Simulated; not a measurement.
# Stack of 1T-MgBr2 under 1T-PtSe2, shifted by two thirds of the diagonal in a perpendicular field

What dipole does a perpendicular field induce in the stack of 1T-MgBr2 under 1T-PtSe2, shifted by two thirds of the diagonal, and does the gap follow? A positive field points along +c.

Method: plane-wave DFT, PBE-D3(BJ), built-in PAW.

Report form: the programs' logs are mostly left out.

### Step 1. The starting structure

The cell holds 6 atoms: 2 Br, 1 Mg, 2 Se and 1 Pt. Cell: a = 3.815 Å, b = 3.815 Å, c = 46.794 Å, α = 90.0°, β = 90.0°, γ = 120.0°. Regions: layer 1: 1T-MgBr2, 3 atoms (2 Br and 1 Mg); layer 2: 1T-PtSe2, 3 atoms (2 Se and 1 Pt). Vacuum lies along c.

### Step 2. Relaxation

The starting cell is a guess, so the in-plane lattice and the atoms are relaxed first, with the slab cut off from its images along the normal.

input.yaml

```yaml
crystal:
  lattice:
    - [3.815, 0.0, 0.0]
    - [-1.9075, 3.3038869154, 0.0]
    - [0.0, 0.0, 46.7939301591]
  atoms:
    - { symbol: Br, position: [0.6666666667, 0.3333333333, 0.4156521996] }
    - { symbol: Mg, position: [0.0, 0.0, 0.4421108915] }
    - { symbol: Br, position: [0.3333333333, 0.6666666667, 0.4685695835] }
    - { symbol: Se, position: [0.3333333333, 0.6666666667, 0.5358860065] }
    - { symbol: Pt, position: [0.6666666667, 0.3333333333, 0.5601169034] }
    - { symbol: Se, position: [0.0, 0.0, 0.5843478004] }
  periodic: [true, true, false]
kpoints:
  mp_grid: { grid: [12, 12, 1] }
hamiltonian:
  xc: pbe
  dispersion: d3bj
scf:
  occupations: { method: fermi_dirac, width: 0.05 }
  convergence: { dr2_threshold: 1.0e-09 }
relax:
  f_tol: 0.004
  max_steps: 90
  cell: {}
output:
  write_potential: true
  write_density: true
  volumetric_format: npy
```

Launch:

```sh
dft run input.yaml --threads 4 --pin off --max-ram 8192MiB --backend cpu --events-out ev --progress --plain --runs-dir out
```

The job ended after 5.9 min (4 threads of AMD EPYC (Zen 3), shared host; peak memory 1.2 GiB; 17 min of CPU time).

Relaxation path:

```csv
step,energy less that of the first step (eV),largest force component (eV/Å),volume (Å³)
1,0.0000,2.0977,589.81
2,-0.4934,0.7462,592.91
3,-0.7337,0.3463,590.25
4,-0.8590,0.1432,579.32
5,-0.9143,0.0814,569.49
6,-0.9163,0.0668,569.43
7,-0.9168,0.0026,568.62
8*,-0.9161,0.0027,568.62
```

Relaxation steps marked * repeat the geometry before them on a plane-wave basis chosen anew for their cell, so energy and pressure can jump there.

Forces are held to the 6 operations that the run works with; a distortion that breaks them can't arise in this run.

```csv
cell as run,before,after,change
a (Å),3.815,3.746,-1.8 %
b (Å),3.815,3.746,-1.8 %
```

The atoms that moved most (Å, along periodic axes as changes of fractional coordinates times the final cell, across vacuum about the mean position):

```csv
atom,dx,dy,dz,length
Br1,0.000,0.000,-0.834,0.834
Se6,0.000,0.000,0.697,0.697
Mg2,0.000,0.000,-0.529,0.529
Pt5,0.000,0.000,0.529,0.529
Se4,0.000,0.000,0.363,0.363
Br3,0.000,0.000,-0.225,0.225
```

Final coordinates:

```cif
data_structure
_symmetry_space_group_name_H-M 'P 1'
_symmetry_Int_Tables_number 1
_cell_length_a 3.7459
_cell_length_b 3.7459
_cell_length_c 46.7939
_cell_angle_alpha 90.000
_cell_angle_beta 90.000
_cell_angle_gamma 120.000
_cell_volume 568.62
loop_
_atom_site_label
_atom_site_type_symbol
_atom_site_fract_x
_atom_site_fract_y
_atom_site_fract_z
_atom_site_occupancy
Br1 Br 0.66667 0.33333 0.39782 1
Mg2 Mg 0.00000 0.00000 0.43080 1
Br3 Br 0.33333 0.66667 0.46376 1
Se4 Se 0.33333 0.66667 0.54364 1
Pt5 Pt 0.66667 0.33333 0.57141 1
Se6 Se 0.00000 0.00000 0.59925 1
```

The lattice constant a goes from 3.815 to 3.746 Å.

### Step 3. Single point, field 0, start network

A sawtooth potential applies the field, turning back in the middle of the vacuum. With the dipole correction the typed value is the field outside the slab. The induced dipole is small, so the SCF threshold is tight.

The cell differs from the one that the last finished run ended in (c 46.794 → 27.425 Å).

input.yaml

```yaml
crystal:
  lattice:
    - [3.7458542337, 0.0, 0.0]
    - [-1.8729271168, 3.2440049253, 0.0]
    - [0.0, 0.0, 27.4254264206]
  atoms:
    - { symbol: Br, position: [0.6666666667, 0.3333333333, 0.3281626277] }
    - { symbol: Mg, position: [0.0, 0.0, 0.3844365904] }
    - { symbol: Br, position: [0.3333333333, 0.6666666667, 0.4406659912] }
    - { symbol: Se, position: [0.3333333333, 0.6666666667, 0.5769612265] }
    - { symbol: Pt, position: [0.6666666667, 0.3333333333, 0.6243470221] }
    - { symbol: Se, position: [0.0, 0.0, 0.6718373723] }
kpoints:
  mp_grid: { grid: [12, 12, 1] }
  band_path:
    path: [[0, 0, 0], [0.5, 0, 0], [0.33333333, 0.33333333, 0], [0, 0, 0]]
    npoints: 16
hamiltonian:
  xc: pbe
  dispersion: d3bj
scf:
  occupations: { method: fermi_dirac, width: 0.02585 }
  convergence: { dr2_threshold: 1.0e-10 }
efield:
  axis: 3
  dipole_correction: true
  ramp_position: 0.97
  ramp_width: 0.06
  amplitude: 0
output:
  dos: { projected: true, e_range: [-6, 5] }
  write_potential: true
  write_density: true
  volumetric_format: npy
  elf: true
```

The job ended after 64 s (4 threads; peak memory 0.97 GiB; 3 min of CPU time).

This step gave:

| Property | Result |
| --- | --- |
| gap on the k-mesh | 1.413 eV |
| dipole along the normal | -0.006693 e·Å |
| gap along the path | 1.374 eV |
| smallest direct gap along the path | 1.480 eV |
| step between the vacuum levels | 0.09967 eV |
| ionisation energy, upper face | 5.697 eV |
| electron affinity, upper face | 4.323 eV |
| ionisation energy, lower face | 5.598 eV |
| gap, the smaller of path and mesh | 1.374 eV |

Running mean over a fixed 2.7 Å (it still follows the layers) of the planar mean; the ramp of the sawtooth is left out. Table of electron's electrostatic potential energy less the Fermi level by z:

z (Å), electron's electrostatic potential energy less the Fermi level (eV) and a bar from the least value:
```
        4       4.90 ##############################
        5       4.90 ##############################
        6       4.87 ##############################
        7       4.21 ############################
        8      -0.47 #################
        9      -4.05 #########
       10      -6.41 ####
       11      -6.31 ####
       12      -4.47 ########
       13      -0.97 ################
       14       2.74 #########################
       15       0.40 ###################
       16      -5.32 ######
       17      -8.03 
       18      -6.58 ###
       19      -0.73 #################
       20       3.06 ##########################
       21       4.85 ##############################
       22       4.99 ##############################
       23       5.00 ##############################
       24       5.00 ##############################
```

The density of states has structure finer than the step of the table below, so its rows give means over 0.2 eV, whole bins alone (the curve runs from -6 to 2.66 eV). Peaks (eV: height): -5.78: 11.5, -5.53: 21.1, -5.34: 16.2, -5.17: 21.4, -4.15: 15.1, -3.88: 9.42, -2.94: 24.8.

Density of states against energy, zero at the Fermi level of the run, which the smearing sets inside the gap; means over each step:

energy (eV), density of states (states/eV a cell) and a bar:
```
     -5.8        4.6 #########
     -5.6        8.2 ################
     -5.4        9.9 ####################
     -5.2        8.4 #################
     -5.0        3.2 ######
     -4.8        4.0 ########
     -4.6        2.3 #####
     -4.4        6.6 #############
     -4.2        7.0 ##############
     -4.0        6.1 ############
     -3.8        7.8 ################
     -3.6        5.1 ##########
     -3.4        4.3 #########
     -3.2        6.9 ##############
     -3.0       14.9 ##############################
     -2.8       11.3 #######################
     -2.6        4.5 #########
     -2.4        2.6 #####
     -2.2        1.8 ####
     -2.0        4.2 ########
     -1.8        3.0 ######
     -1.6        2.6 #####
     -1.4        2.8 ######
     -1.2        2.8 ######
     -1.0        3.7 #######
     -0.8        4.8 ##########
     -0.6        0.0 
     -0.4        0.0 
     -0.2        0.0 
      0.0        0.0 
      0.2        0.0 
      0.4        0.0 
      0.6        0.0 
      0.8        1.5 ###
      1.0        4.3 #########
      1.2        2.2 ####
      1.4        3.7 #######
      1.6        4.1 ########
      1.8        2.9 ######
      2.0        1.0 ##
      2.2        0.3 #
      2.4        0.0
```

Projected DOS per atom over height of the atomic layer and energy from the Fermi level. Layers: Br Mg Br Se Pt Se from below.

Ten even steps from '0' (0.00 states/eV) to '9' (3.80 states/eV), each cell a mean:
```
000000
000000
000323
000222
000222
000000
000000
000000
000202
000313
000222
000222
000111
404141
909191
404020
505050
202273
101121
303232
414383
101141
```
Columns: height of the atomic layer (Å) from 9 to 18.4 (not evenly spaced); rows upwards: energy from the Fermi level (eV) from -5.96 to 2.59.

The electronic bands at the labelled points (eV, zero at the Fermi level of the run, which the smearing sets inside the gap):

```csv
point,band 34,band 35,band 36,band 37,band 38,band 39,band 40,band 41
Γ,-1.88,-1.21,-0.75,-0.75,2.24,2.24,2.67,3.80
halfway,-2.54,-1.29,-1.10,-0.87,0.69,1.84,3.92,4.49
M,-2.81,-2.63,-2.55,-2.03,1.67,2.00,3.15,3.92
halfway,-3.03,-2.95,-1.87,-1.67,1.25,1.51,3.70,4.68
K,-3.16,-2.90,-1.68,-1.65,1.08,1.10,4.02,5.17
halfway,-2.79,-1.57,-1.39,-0.72,1.07,1.12,4.27,4.99
Γ,-1.88,-1.21,-0.75,-0.75,2.24,2.24,2.67,3.80
```

Electrostatic potential energy in the ca plane at fractional y = 0.000, with atoms of Mg and Se within 0.2 Å of it. With pseudopotentials it is smooth inside the atoms' cores, unlike the true potential.

Values in eV, 6 rows by 16 columns, each cell a mean:
```
  6   5   5   0 -18 -13   3   5   5   4   4  -3 -14  -9   5   6
  6   5   4   1  -4  -2   2   5   5   3   2   0  -7   0   5   6
  6   5   3  -1   2   1  -1   4   5   1  -3  -4   2   4   5   6
  6   5   3   0   1   1   0   4   5   1  -2  -2   1   4   5   6
  6   5   5   1  -8  -5   3   5   5   4   3   0 -13  -3   5   6
  6   5   5   0 -19 -14   2   5   5   5   4  -4 -11 -10   5   6
```
Columns run along c (16.0 Å, from fractional 0.22 to 0.80 of the cell; values clipped at the 3rd and 97th percentile), rows up along a (3.7 Å). Atoms in or near the plane, at fractional coordinates: Mg at (0.38, 0.00), Se at (0.67, 0.00).

ELF in the ca plane at fractional y = 0.000, with atoms of Mg and Se within 0.2 Å of it. It is the smooth field of the valence electrons, not physical close to the nuclei.

Ten even steps from '0' (0.00) to '9' (0.89), each cell a mean:
```
00002434000000000000000147635999852100000000
12320221123210000001111136878998641000000000
56663001466642000234443224677775310000000000
78885213788874101466664323344321000000000000
89986214789885101577775333221000000000000000
88886214788875101467775333322110000000000000
77874102677763000345553223566553200000000000
34541010245421000112222236788887531000000000
01101342011100000000000147767999742000000000
00002324100000000000000147524899853100000000
```
Columns run along c (16.0 Å, from fractional 0.31 to 0.89 of the cell), rows up along a (3.7 Å). Atoms in or near the plane, at fractional coordinates: Mg at (0.38, 0.00), Se at (0.67, 0.00).

Valence density in the ca plane at fractional y = 0.000, with atoms of Mg and Se within 0.2 Å of it. It is the smooth field of the valence electrons, not physical close to the nuclei.

Ten steps, logarithmic in the rise over the least value, from '0' (0 e/Å³) to '9' (30 e/Å³), each cell a mean:
```
00000000000278610000000000000001268852000000
00000000000023200000000000000001234421000000
00000000011000001100000000001111122110000000
00000001111000011110000000111111111000000000
00000001111100011111000000112222110000000000
00000001111100011110000000112222110000000000
00000000111000011110000000011111111100000000
00000000000011100000000000000011123321000000
00000000000156410000000000000001247642000000
00000000000389720000000000000001269952100000
```
Columns run along c (16.0 Å, from fractional 0.22 to 0.80 of the cell), rows up along a (3.7 Å). Atoms in or near the plane, at fractional coordinates: Mg at (0.38, 0.00), Se at (0.67, 0.00).

The gap is 1.37 eV, with the valence edge 5.70 eV and the conduction edge 4.32 eV under the upper vacuum level. Spin-orbit coupling, left out in this run, matters for the bands of elements this heavy.

### Step 4. Atoms held, field 0.1 V/Å

input.yaml: that of step 3 with these lines changed.

```diff
@@ -26,7 +26,6 @@
   dipole_correction: true
-  ramp_position: 0.97
-  ramp_width: 0.06
-  amplitude: 0
+  ramp_position: 0.9599
+  ramp_width: 0.0802
+  amplitude: 0.1
 output:
-  dos: { projected: true, e_range: [-6, 5] }
   write_potential: true
@@ -34,2 +33 @@
   volumetric_format: npy
-  elf: true
```

Elapsed: 71 s, on 4 threads; peak memory 0.87 GiB; 3.2 min of CPU time.

The dipole is 0.0565 e·Å, 0.0632 e·Å from its value without field, and the gap 1.376 eV.

### Step 5. Atoms held, field -0.1 V/Å

input.yaml: that of step 4 with these lines changed.

```diff
@@ -28,3 +28,3 @@
   ramp_width: 0.0802
-  amplitude: 0.1
+  amplitude: -0.1
 output:
```

The job ended after 64 s (4 threads; peak memory 0.87 GiB).

The dipole is -0.0700 e·Å, -0.0633 e·Å from its value without field, and the gap 1.372 eV.

### Step 6. Response, atoms held

This step: plane-wave DFT, PBE-D3(BJ), built-in PAW; response to a field along the normal, atoms held.

The dipoles give the slope, and the difference of two potentials shows where the field is screened.

Numbers from this step:

* equivalent conductor thickness p/(ε₀AE): 9.419 Å
* distance between the outer atoms: 9.425 Å

Table of dipole of the cell by applied field:

```csv
applied field (V/Å),dipole of the cell (e·Å)
-0.1000,-0.0700
0.0000,-0.00669
0.1000,0.0565
```

Local field over the applied field, running mean. From the potentials at -0.1 and 0.1 V/Å; running mean over 2.8 Å. Local field over applied field against z:

z (Å), local field over applied field and a bar:
```
      4.5      0.999 ##############################
      5.0      0.997 ##############################
      5.5      0.990 ##############################
      6.0      0.971 #############################
      6.5      0.919 ############################
      7.0      0.815 ########################
      7.5      0.670 ####################
      8.0      0.513 ###############
      8.5      0.369 ###########
      9.0      0.274 ########
      9.5      0.232 ######
     10.0      0.218 ######
     10.5      0.210 ######
     11.0      0.213 ######
     11.5      0.220 ######
     12.0      0.245 #######
     12.5      0.311 #########
     13.0      0.407 ############
     13.5      0.481 ##############
     14.0      0.501 ###############
     14.5      0.460 #############
     15.0      0.359 ##########
     15.5      0.232 ######
     16.0      0.118 ###
     16.5      0.047 #
     17.0      0.020 
     17.5      0.031 
     18.0      0.081 ##
     18.5      0.182 #####
     19.0      0.323 #########
     19.5      0.485 ##############
     20.0      0.647 ###################
     20.5      0.791 ########################
     21.0      0.898 ###########################
     21.5      0.957 #############################
     22.0      0.983 ##############################
     22.5      0.994 ##############################
     23.0      0.998 ##############################
```

Electrons, planar mean, per unit field. Induced electron density against z:

```csv
z (Å),induced electron density (e/Å³ per V/Å)
5,8.1e-6
6,9.9e-5
7,9.1e-4
8,0.00370
9,6.4e-4
10,-0.00236
11,0.00224
12,-4.4e-4
13,-0.00337
14,4.5e-4
15,0.00295
16,6.8e-4
17,8.9e-5
18,-5.6e-4
19,-0.00205
20,-0.00228
21,-4.5e-4
22,-6.5e-5
23,-7.8e-6
```

The smaller of the gaps on the path and on the k-mesh, counted as 0 under 0.03 eV. Gap against applied field:

```csv
applied field (V/Å),gap (eV)
-0.1000,1.37
0.0000,1.37
0.1000,1.38
```

By hand: between -0.1 and 0.1 V/Å the dipole changes by 0.1265 e·Å, a slope of 0.6325 e·Å²/V. A perfect conductor of thickness t has p = ε₀AEt, so t = 180.95 × 0.6325 / 12.152 = 9.42 Å (e/ε₀ = 180.95 V·Å, A in Å²).

The induced dipole is that of a conductor 9.42 Å thick.

### Step 7. Summary of results

* gap without field: 1.37 eV
* ionisation energy, upper face: 5.70 eV
* electron affinity, upper face: 4.32 eV
* step between the vacuum levels: 0.0997 eV
* equivalent conductor thickness, atoms held: 9.42 Å

**Reading.** The induced dipole equals that of a perfect conductor 9.42 Å thick, while the outer atoms lie 9.43 Å apart; an out-of-plane ε follows only once a thickness t is chosen, by 1 − 1/ε = 9.42 Å / t. The two faces differ: the vacuum level above lies 0.10 eV higher than the one below. The gap stays within 0.01 eV of 1.37 eV over the fields run, up to 0.1 V/Å in size. Semilocal functionals give gaps that are too small, and excitons are not included. Spin-orbit coupling is left out, which matters for the bands of elements this heavy.

[Logs are printed without paths, hosts, clocks, repeated set-up lines and the standing remarks that a program may print on its own settings, such as how far it seeks lower states.]

[Hosts, paths, dates, database ids (printed as entryN), source tags and the programs' standing remarks are cut or masked in the printed files.]

[Maps of the electrostatic potential energy from the program leave out the sawtooth potential of an applied field or a dipole correction, so their vacuum need not be flat; planar profiles and work functions include it.]
